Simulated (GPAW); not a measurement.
## 1T-SbSeBr monolayer in an electric field

How does 1T-SbSeBr monolayer screen a perpendicular field?

Method: GPAW, PAW setups; layer in a repeated cell with vacuum, relaxation of atoms and in-plane cell, in the first sound run; inputs show where later runs differ, in GPAW 26.7.0.

Report form: the programs' logs are mostly left out.

## 1. Set-up

The cell holds 3 atoms: 1 Br, 1 Sb and 1 Se. Cell: a = 4.120 Å, b = 4.120 Å, c = 18.907 Å, α = 90.0°, β = 90.0°, γ = 120.0°. Vacuum lies along c.

## 2. Relaxation

The atoms are relaxed first, since the surface dipole, and with it the work function, follows the positions of the outer layers.

File run.py:

```python
import json
import numpy as np
from ase import Atoms
from ase.filters import FrechetCellFilter
from ase.optimize import BFGS
from gpaw import GPAW, PW

slab = Atoms(
    ['Br', 'Sb', 'Se'],
    positions=[
        [2.06000, 1.18934, 8.00000],
        [0.00000, 0.00000, 9.51336],
        [-0.00000, 2.37868, 10.90690]],
    cell=[[4.12, 0.0, 0.0], [-2.06, 3.56802, 0.0], [0.0, 0.0, 18.9069]],
    pbc=[True, True, True])

slab.calc = GPAW(mode=PW(600), xc='PBE', kpts={'size': (9, 9, 1), 'gamma': True},
                 occupations={'name': 'fermi-dirac', 'width': 0.05}, nbands='160%',
                 convergence={'density': 1e-05}, maxiter=200,
                 symmetry={'tolerance': 1e-3}, txt='slab.txt')
result = {}
# The in-plane cell is free; stress needs a cell that repeats along all three vectors
path = []
opt = BFGS(FrechetCellFilter(slab, mask=[1, 1, 0, 0, 0, 1]), maxstep=0.2)
opt.attach(lambda: path.append((slab.get_potential_energy(), slab.positions.tolist(), slab.get_forces().tolist())))
result['relaxed'] = bool(opt.run(fmax=0.02, steps=45))
result['path'] = path
result['cell'] = slab.cell.tolist()
print('in-plane lattice', slab.cell.cellpar().round(4)[[0, 1, 5]])
energy = slab.get_potential_energy()
fermi = slab.calc.get_fermi_level()
v = slab.calc.get_electrostatic_potential().mean((0, 1)) - fermi
n = slab.calc.get_pseudo_density().mean((0, 1))
L = slab.cell[2, 2]
z = np.arange(len(v)) * L / len(v)
low, high = slab.positions[:, 2].min(), slab.positions[:, 2].max()
below, above = np.interp([low - 5.8, high + 5.8], z, v)
slopes = [np.interp(x, z, np.gradient(v, z)) for x in (low - 5.8, high + 5.8)]
eps = np.array([[slab.calc.get_eigenvalues(k, s) for k in range(len(slab.calc.get_ibz_k_points()))]
                for s in range(slab.calc.get_number_of_spins())]) - fermi
top, bottom = eps[eps < 0].max(), eps[eps > 0].min()
dipole = slab.get_dipole_moment()[2]
print(f'energy {energy:.4f} eV, Fermi level {fermi:.4f} eV, dipole {dipole:.5f} e A')
print(f'potential 5.8 A off the faces, from the Fermi level: lower {below:.4f} eV, upper {above:.4f} eV')
print(f'slope of the potential there: lower {slopes[0]:.5f}, upper {slopes[1]:.5f} eV/A')
print(f'nearest levels on the mesh: {top:.4f} and {bottom:.4f} eV')
print('magnetic moment', round(slab.get_magnetic_moment(), 3))
result.update(energy=energy, fermi=fermi, dipole=dipole, below=below, above=above, slopes=slopes, edges=[top, bottom],
              z=z.tolist(), v=v.tolist(), n=n.tolist(), positions=slab.positions.tolist(),
              forces=slab.get_forces(apply_constraint=False).tolist(), moments=slab.get_magnetic_moments().tolist())
json.dump(result, open('result.json', 'w'))
```

Command:

```
OMP_NUM_THREADS=1 OPENBLAS_NUM_THREADS=1 python run.py
```

It took 5.8 min on 1 thread of Intel Xeon Platinum 8375C at 2.90GHz (Ice Lake), shared host; peak memory 0.42 GiB.

This step gave:

| Property | Result |
| --- | --- |
| dipole along the normal | 0.05394 e·Å |
| levels nearest the Fermi level on the mesh | -0.6421, 0.5427 eV from the Fermi level |

Electrostatic potential energy of an electron (without an applied field's), less the Fermi level, planar mean against z:

z (Å), electrostatic potential energy of an electron (without an applied field's), less the Fermi level, planar mean (eV) and a bar from the least value:
```
        0        5.3 ##############################
        1        5.4 ##############################
        2        5.4 ##############################
        3        5.5 ##############################
        4        5.5 ##############################
        5        5.5 ##############################
        6        5.4 ##############################
        7        1.6 #######################
        8       -6.5 #########
        9       -4.7 ############
       10       -9.2 #####
       11      -11.9 
       12        2.4 #########################
       13        5.0 #############################
       14        5.2 #############################
       15        5.2 #############################
       16        5.2 ##############################
       17        5.3 ##############################
       18        5.3 ##############################
```

Pseudo valence density, planar mean against z:

| z (Å) | pseudo valence density, planar mean (e/Å³) |
| --- | --- |
| 0.00 | 0 |
| 0.53 | 0 |
| 1.05 | 0 |
| 1.58 | 0 |
| 2.10 | 0 |
| 2.45 | 0 |
| 2.98 | 0 |
| 3.50 | 3.4e-6 |
| 4.03 | 1.9e-5 |
| 4.55 | 9.7e-5 |
| 5.08 | 5.1e-4 |
| 5.60 | 0.00267 |
| 6.13 | 0.0144 |
| 6.65 | 0.0754 |
| 7.00 | 0.188 |
| 7.53 | 0.276 |
| 8.05 | 0.305 |
| 8.58 | 0.227 |
| 9.10 | 0.388 |
| 9.63 | 1.10 |
| 10.15 | 0.386 |
| 10.68 | 0.331 |
| 11.20 | 0.164 |
| 11.73 | 0.213 |
| 12.08 | 0.0980 |
| 12.60 | 0.0221 |
| 13.13 | 0.00458 |
| 13.65 | 9.6e-4 |
| 14.18 | 2.1e-4 |
| 14.71 | 4.5e-5 |
| 15.23 | 9.3e-6 |
| 15.76 | 2.5e-6 |
| 16.28 | 0 |
| 16.63 | 0 |
| 17.16 | 0 |
| 17.68 | 0 |
| 18.21 | 0 |
| 18.73 | 0 |

The relaxation lowered the energy of the cell by 0.357 eV (energies extrapolated to zero smearing; the optimiser's log prints free energies). The largest force left on a free atom is 0.011 eV/Å.

## 3. The slab's potential

The work function is the vacuum plateau of the electrostatic potential less the Fermi level; a dipole layer lets the two faces have plateaus of their own.

This step: GPAW, PAW setups; slab in vacuum (GPAW 26.7.0).

The cell differs from the one that the last finished run ended in (c 18.907 → 19.418 Å).

Changes to run.py since step 2:

```diff
@@ -3,4 +3,2 @@
 from ase import Atoms
-from ase.filters import FrechetCellFilter
-from ase.optimize import BFGS
 from gpaw import GPAW, PW
@@ -10,21 +8,14 @@
     positions=[
-        [2.06000, 1.18934, 8.00000],
-        [0.00000, 0.00000, 9.51336],
-        [-0.00000, 2.37868, 10.90690]],
-    cell=[[4.12, 0.0, 0.0], [-2.06, 3.56802, 0.0], [0.0, 0.0, 18.9069]],
-    pbc=[True, True, True])
+        [2.03688, 1.17599, 8.00000],
+        [0.00000, 0.00000, 9.88844],
+        [0.00000, 2.35198, 11.41798]],
+    cell=[[4.07376, 0.0, 0.0], [-2.03688, 3.52797, 0.0], [0.0, 0.0, 19.418]],
+    pbc=[True, True, False])
 
-slab.calc = GPAW(mode=PW(600), xc='PBE', kpts={'size': (9, 9, 1), 'gamma': True},
+slab.calc = GPAW(mode=PW(400), xc='PBE', kpts={'size': (9, 9, 1), 'gamma': True},
                  occupations={'name': 'fermi-dirac', 'width': 0.05}, nbands='160%',
                  convergence={'density': 1e-05}, maxiter=200,
+                 poissonsolver={'dipolelayer': 'xy'},
                  symmetry={'tolerance': 1e-3}, txt='slab.txt')
 result = {}
-# The in-plane cell is free; stress needs a cell that repeats along all three vectors
-path = []
-opt = BFGS(FrechetCellFilter(slab, mask=[1, 1, 0, 0, 0, 1]), maxstep=0.2)
-opt.attach(lambda: path.append((slab.get_potential_energy(), slab.positions.tolist(), slab.get_forces().tolist())))
-result['relaxed'] = bool(opt.run(fmax=0.02, steps=45))
-result['path'] = path
-result['cell'] = slab.cell.tolist()
-print('in-plane lattice', slab.cell.cellpar().round(4)[[0, 1, 5]])
 energy = slab.get_potential_energy()
```

Run time: 15 s. Hardware: 1 thread; peak memory 0.22 GiB.

Numbers from this step:

```yaml
dipole_along_the_normal: 0.03882 e·Å
levels_nearest_the_fermi_level_on_the_mesh: -0.6436, 0.5443 eV from the Fermi level
upper_work_function: 5.107 eV
lower_work_function: 5.594 eV
upper_ionisation_energy: 5.751 eV
```

Table of electrostatic potential energy of an electron (without an applied field's), less the Fermi level, planar mean by z:

z (Å), electrostatic potential energy of an electron (without an applied field's), less the Fermi level, planar mean (eV) and a bar from the least value:
```
      0.0        5.4 ##############################
      0.5        5.6 ##############################
      1.0        5.6 ##############################
      1.5        5.6 ##############################
      2.0        5.6 ##############################
      2.5        5.6 ##############################
      3.0        5.6 ##############################
      3.5        5.6 ##############################
      4.0        5.6 ##############################
      4.5        5.6 ##############################
      5.0        5.6 ##############################
      5.5        5.6 ##############################
      6.0        5.5 ##############################
      6.5        5.3 #############################
      7.0        4.0 ############################
      7.5       -1.6 ###################
      8.0       -9.5 #######
      8.5       -3.2 ################
      9.0       -1.2 ####################
      9.5       -8.8 ########
     10.0      -13.8 
     10.5       -6.0 ############
     11.0       -6.9 ###########
     11.5      -11.8 ###
     12.0       -1.2 ####################
     12.5        3.6 ###########################
     13.0        4.8 #############################
     13.5        5.0 #############################
     14.0        5.1 #############################
     14.5        5.1 #############################
     15.0        5.1 #############################
     15.5        5.1 #############################
     16.0        5.1 #############################
     16.5        5.1 #############################
     17.0        5.1 #############################
     17.5        5.1 #############################
     18.0        5.1 #############################
     18.5        5.1 #############################
     19.0        5.1 #############################
```

Pseudo valence density, planar mean against z:

| z (Å) | pseudo valence density, planar mean (e/Å³) |
| --- | --- |
| 0.00 | 0 |
| 0.65 | 1.1e-6 |
| 1.29 | 0 |
| 1.94 | 1.2e-6 |
| 2.59 | 0 |
| 3.24 | 1.9e-6 |
| 3.88 | 3.5e-6 |
| 4.53 | 3.6e-5 |
| 5.39 | 5.4e-4 |
| 6.04 | 0.00419 |
| 6.69 | 0.0337 |
| 7.34 | 0.202 |
| 7.98 | 0.267 |
| 8.63 | 0.272 |
| 9.28 | 0.290 |
| 9.92 | 1.10 |
| 10.57 | 0.338 |
| 11.22 | 0.246 |
| 11.87 | 0.257 |
| 12.51 | 0.0676 |
| 13.16 | 0.0102 |
| 13.81 | 0.00148 |
| 14.67 | 1.2e-4 |
| 15.32 | 1.9e-5 |
| 15.97 | 2.4e-6 |
| 16.61 | 1.3e-6 |
| 17.26 | 0 |
| 17.91 | 0 |
| 18.55 | 0 |
| 19.20 | 0 |

The layer is gapped, so the Fermi level lies somewhere inside the gap, set by smearing and numerics, and these work functions are no property of the material; the band edges below the vacuum level are. The potential is flat to 5.8e-5 eV/Å where it is read, so the vacuum is wide enough.

## 4. Field on

A uniform field along the normal polarises the slab; the atoms stay fixed, so this is the electronic response alone.

Changes to run.py since step 3:

```diff
@@ -4,2 +4,3 @@
 from gpaw import GPAW, PW
+from gpaw.external import ConstantElectricField
 
@@ -18,2 +19,3 @@
                  poissonsolver={'dipolelayer': 'xy'},
+                 external=ConstantElectricField(-0.2, [0, 0, 1]),
                  symmetry={'tolerance': 1e-3}, txt='slab.txt')
```

Run time: 36 s. Hardware: 1 thread; peak memory 0.33 GiB.

This step gave:

| Quantity | Value |
| --- | --- |
| dipole along the normal | -0.04537 e·Å |
| levels nearest the Fermi level on the mesh | -0.6477, 0.5488 eV from the Fermi level |
| potential below the slab, the applied field's own ramp left out | 5.085 eV from the Fermi level |
| potential above the slab, the applied field's own ramp left out | 5.657 eV from the Fermi level |

Electrostatic potential energy of an electron (without an applied field's), less the Fermi level, planar mean against z:

| z (Å) | electrostatic potential energy of an electron (without an applied field's), less the Fermi level, planar mean (eV) |
| --- | --- |
| 0 | 5.37 |
| 1 | 5.09 |
| 2 | 5.09 |
| 3 | 5.09 |
| 4 | 5.09 |
| 5 | 5.08 |
| 6 | 5.02 |
| 7 | 3.52 |
| 8 | -9.77 |
| 9 | -1.30 |
| 10 | -13.8 |
| 11 | -6.63 |
| 12 | -0.728 |
| 13 | 5.29 |
| 14 | 5.64 |
| 15 | 5.66 |
| 16 | 5.66 |
| 17 | 5.66 |
| 18 | 5.66 |
| 19 | 5.65 |

Force by atom:

| atom | x (eV/Å) | y (eV/Å) | z (eV/Å) | size |
| --- | --- | --- | --- | --- |
| Br1 | 0.0000 | 0.0000 | 0.0424 | 0.0424 |
| Sb2 | 0.0000 | 0.0000 | -0.0757 | 0.0757 |
| Se3 | 0.0000 | 0.0000 | 0.0353 | 0.0353 |

The dipole is now -0.0454 e Å, against 0.039 in the run without a field.

## 5. Field on

Changes to run.py since step 4:

```diff
@@ -19,3 +19,3 @@
                  poissonsolver={'dipolelayer': 'xy'},
-                 external=ConstantElectricField(-0.2, [0, 0, 1]),
+                 external=ConstantElectricField(-0.1, [0, 0, 1]),
                  symmetry={'tolerance': 1e-3}, txt='slab.txt')
```

Run time: 36 s. Hardware: 1 thread; peak memory 0.33 GiB.

Numbers from this step:

| Quantity | Value |
| --- | --- |
| dipole along the normal | -0.003326 e·Å |
| levels nearest the Fermi level on the mesh | -0.6457, 0.5466 eV from the Fermi level |
| potential below the slab, the applied field's own ramp left out | 5.339 eV from the Fermi level |
| potential above the slab, the applied field's own ramp left out | 5.381 eV from the Fermi level |

The electrostatic potential energy of an electron (without an applied field's), less the Fermi level, planar mean by z:

| z (Å) | electrostatic potential energy of an electron (without an applied field's), less the Fermi level, planar mean (eV) |
| --- | --- |
| 0.0 | 5.36 |
| 0.5 | 5.34 |
| 1.0 | 5.34 |
| 1.5 | 5.34 |
| 2.0 | 5.34 |
| 2.5 | 5.34 |
| 3.0 | 5.34 |
| 3.5 | 5.34 |
| 4.0 | 5.34 |
| 4.5 | 5.34 |
| 5.0 | 5.34 |
| 5.5 | 5.33 |
| 6.0 | 5.28 |
| 6.5 | 5.02 |
| 7.0 | 3.75 |
| 7.5 | -1.82 |
| 8.0 | -9.61 |
| 8.5 | -3.28 |
| 9.0 | -1.23 |
| 9.5 | -8.80 |
| 10.0 | -13.8 |
| 10.5 | -5.94 |
| 11.0 | -6.75 |
| 11.5 | -11.6 |
| 12.0 | -0.943 |
| 12.5 | 3.86 |
| 13.0 | 5.03 |
| 13.5 | 5.30 |
| 14.0 | 5.36 |
| 14.5 | 5.38 |
| 15.0 | 5.38 |
| 15.5 | 5.38 |
| 16.0 | 5.38 |
| 16.5 | 5.38 |
| 17.0 | 5.38 |
| 17.5 | 5.38 |
| 18.0 | 5.38 |
| 18.5 | 5.38 |
| 19.0 | 5.38 |

The dipole is now -0.00333 e Å, against 0.039 in the run without a field.

## 6. Field on

Changes to run.py since step 5:

```diff
@@ -19,3 +19,3 @@
                  poissonsolver={'dipolelayer': 'xy'},
-                 external=ConstantElectricField(-0.1, [0, 0, 1]),
+                 external=ConstantElectricField(-0.05, [0, 0, 1]),
                  symmetry={'tolerance': 1e-3}, txt='slab.txt')
```

The job ended after 37 s (1 thread; peak memory 0.32 GiB).

## 7. Field on

Changes to run.py since step 6:

```diff
@@ -19,3 +19,3 @@
                  poissonsolver={'dipolelayer': 'xy'},
-                 external=ConstantElectricField(-0.05, [0, 0, 1]),
+                 external=ConstantElectricField(0.05, [0, 0, 1]),
                  symmetry={'tolerance': 1e-3}, txt='slab.txt')
```

Run time: 37 s. Hardware: 1 thread; peak memory 0.33 GiB.

## 8. Field on

Changes to run.py since step 7:

```diff
@@ -19,3 +19,3 @@
                  poissonsolver={'dipolelayer': 'xy'},
-                 external=ConstantElectricField(0.05, [0, 0, 1]),
+                 external=ConstantElectricField(0.1, [0, 0, 1]),
                  symmetry={'tolerance': 1e-3}, txt='slab.txt')
```

It took 36 s on 1 thread; peak memory 0.33 GiB.

The dipole is now 0.0806 e Å, against 0.039 in the run without a field.

## 9. Field on

Changes to run.py since step 8:

```diff
@@ -19,3 +19,3 @@
                  poissonsolver={'dipolelayer': 'xy'},
-                 external=ConstantElectricField(0.1, [0, 0, 1]),
+                 external=ConstantElectricField(0.2, [0, 0, 1]),
                  symmetry={'tolerance': 1e-3}, txt='slab.txt')
```

It took 36 s on 1 thread; peak memory 0.32 GiB.

The dipole is now 0.123 e Å, against 0.039 in the run without a field.

## 10. In a field

Changes to run.py since step 9:

```diff
@@ -19,3 +19,3 @@
                  poissonsolver={'dipolelayer': 'xy'},
-                 external=ConstantElectricField(0.2, [0, 0, 1]),
+                 external=ConstantElectricField(0.3, [0, 0, 1]),
                  symmetry={'tolerance': 1e-3}, txt='slab.txt')
```

Wall time 38 s (1 thread); peak memory 0.32 GiB.

The dipole is now 0.164 e Å, against 0.039 in the run without a field.

## 11. The series

The members are put on one axis.

This step: induced dipole against applied field (GPAW 26.7.0).

Table of dipole along the normal by field:

| field (V/Å) | dipole along the normal (e·Å) |
| --- | --- |
| -0.200 | -0.0454 |
| -0.100 | -0.00333 |
| -0.050 | 0.0177 |
| 0.000 | 0.0388 |
| 0.050 | 0.0596 |
| 0.100 | 0.0806 |
| 0.200 | 0.123 |
| 0.300 | 0.164 |

## 12. A changed run

One more run, with changed settings.

This step: GPAW, PAW setups; slab in vacuum (GPAW 26.7.0).

Changes to run.py since step 10:

```diff
@@ -4,3 +4,2 @@
 from gpaw import GPAW, PW
-from gpaw.external import ConstantElectricField
 
@@ -15,7 +14,6 @@
 
-slab.calc = GPAW(mode=PW(400), xc='PBE', kpts={'size': (9, 9, 1), 'gamma': True},
+slab.calc = GPAW(mode=PW(400), xc='pbe96', kpts={'size': (9, 9, 1), 'gamma': True},
                  occupations={'name': 'fermi-dirac', 'width': 0.05}, nbands='160%',
-                 convergence={'density': 1e-05}, maxiter=200,
+                 convergence={'density': 1e-05}, maxiter=75,
                  poissonsolver={'dipolelayer': 'xy'},
-                 external=ConstantElectricField(0.3, [0, 0, 1]),
                  symmetry={'tolerance': 1e-3}, txt='slab.txt')
```

The job ended after 0.61 s (1 thread; peak memory 0.1 GiB).

The input was rejected at the start.

The program's message: “NameError: Unknown functional: pbe96.”

The change that led to it: xc = "pbe96".

## 13. Results

- work function, upper and lower face (Fermi level placed in the gap by the smearing): 5.107 and 5.594 eV
- ionisation energy from the upper face (highest filled level on the mesh): 5.75 eV
- electron affinity from the upper face (lowest empty Kohn-Sham level on the mesh): 4.56 eV
- dipole along the normal: 0.0388 e Å
- induced dipole per field: 0.420 e Å per V/Å
- out-of-plane polarisability per area, α/(ε0 A): 5.28 Å

What this shows: The field induces 0.420 e Å per V/Å, a polarisable thickness α/(ε0 A) of 5.28 Å beside 3.42 Å between the outermost nuclei. A perfect conductor would give the distance between its two image planes; a dielectric of thickness t gives t(1 - 1/ε). The two faces differ by 0.49 eV, the step that the slab's dipole makes (e p/(ε0 A) gives 0.49 eV), so the dipole layer is needed. The levels nearest the Fermi level on the mesh lie 1.19 eV apart, so the slab is gapped there: the smearing puts the Fermi level inside the gap, and from either face the ionisation energy is the work function plus 0.64 eV. Both are Kohn-Sham levels on the mesh, and semilocal gaps are too small, so the affinity tends to come out too large and the ionisation energy too small. The induced dipole is linear in the field over this range. With elements this heavy, spin-orbit coupling can move band edges by tenths of an eV. The relaxation of atoms and cell ran in a fully periodic cell without the dipole layer, so the atoms of this polar layer felt a small spurious field. The layer's cell and atoms come from the relaxation; spin-orbit coupling and temperature are left out.

[Logs are printed without paths, hosts, clocks, repeated set-up lines and the standing remarks that a program may print on its own settings, such as how far it seeks lower states.]

[Hosts, paths, dates, database ids (printed as entryN), source tags and the programs' standing remarks are cut or masked in the printed files.]
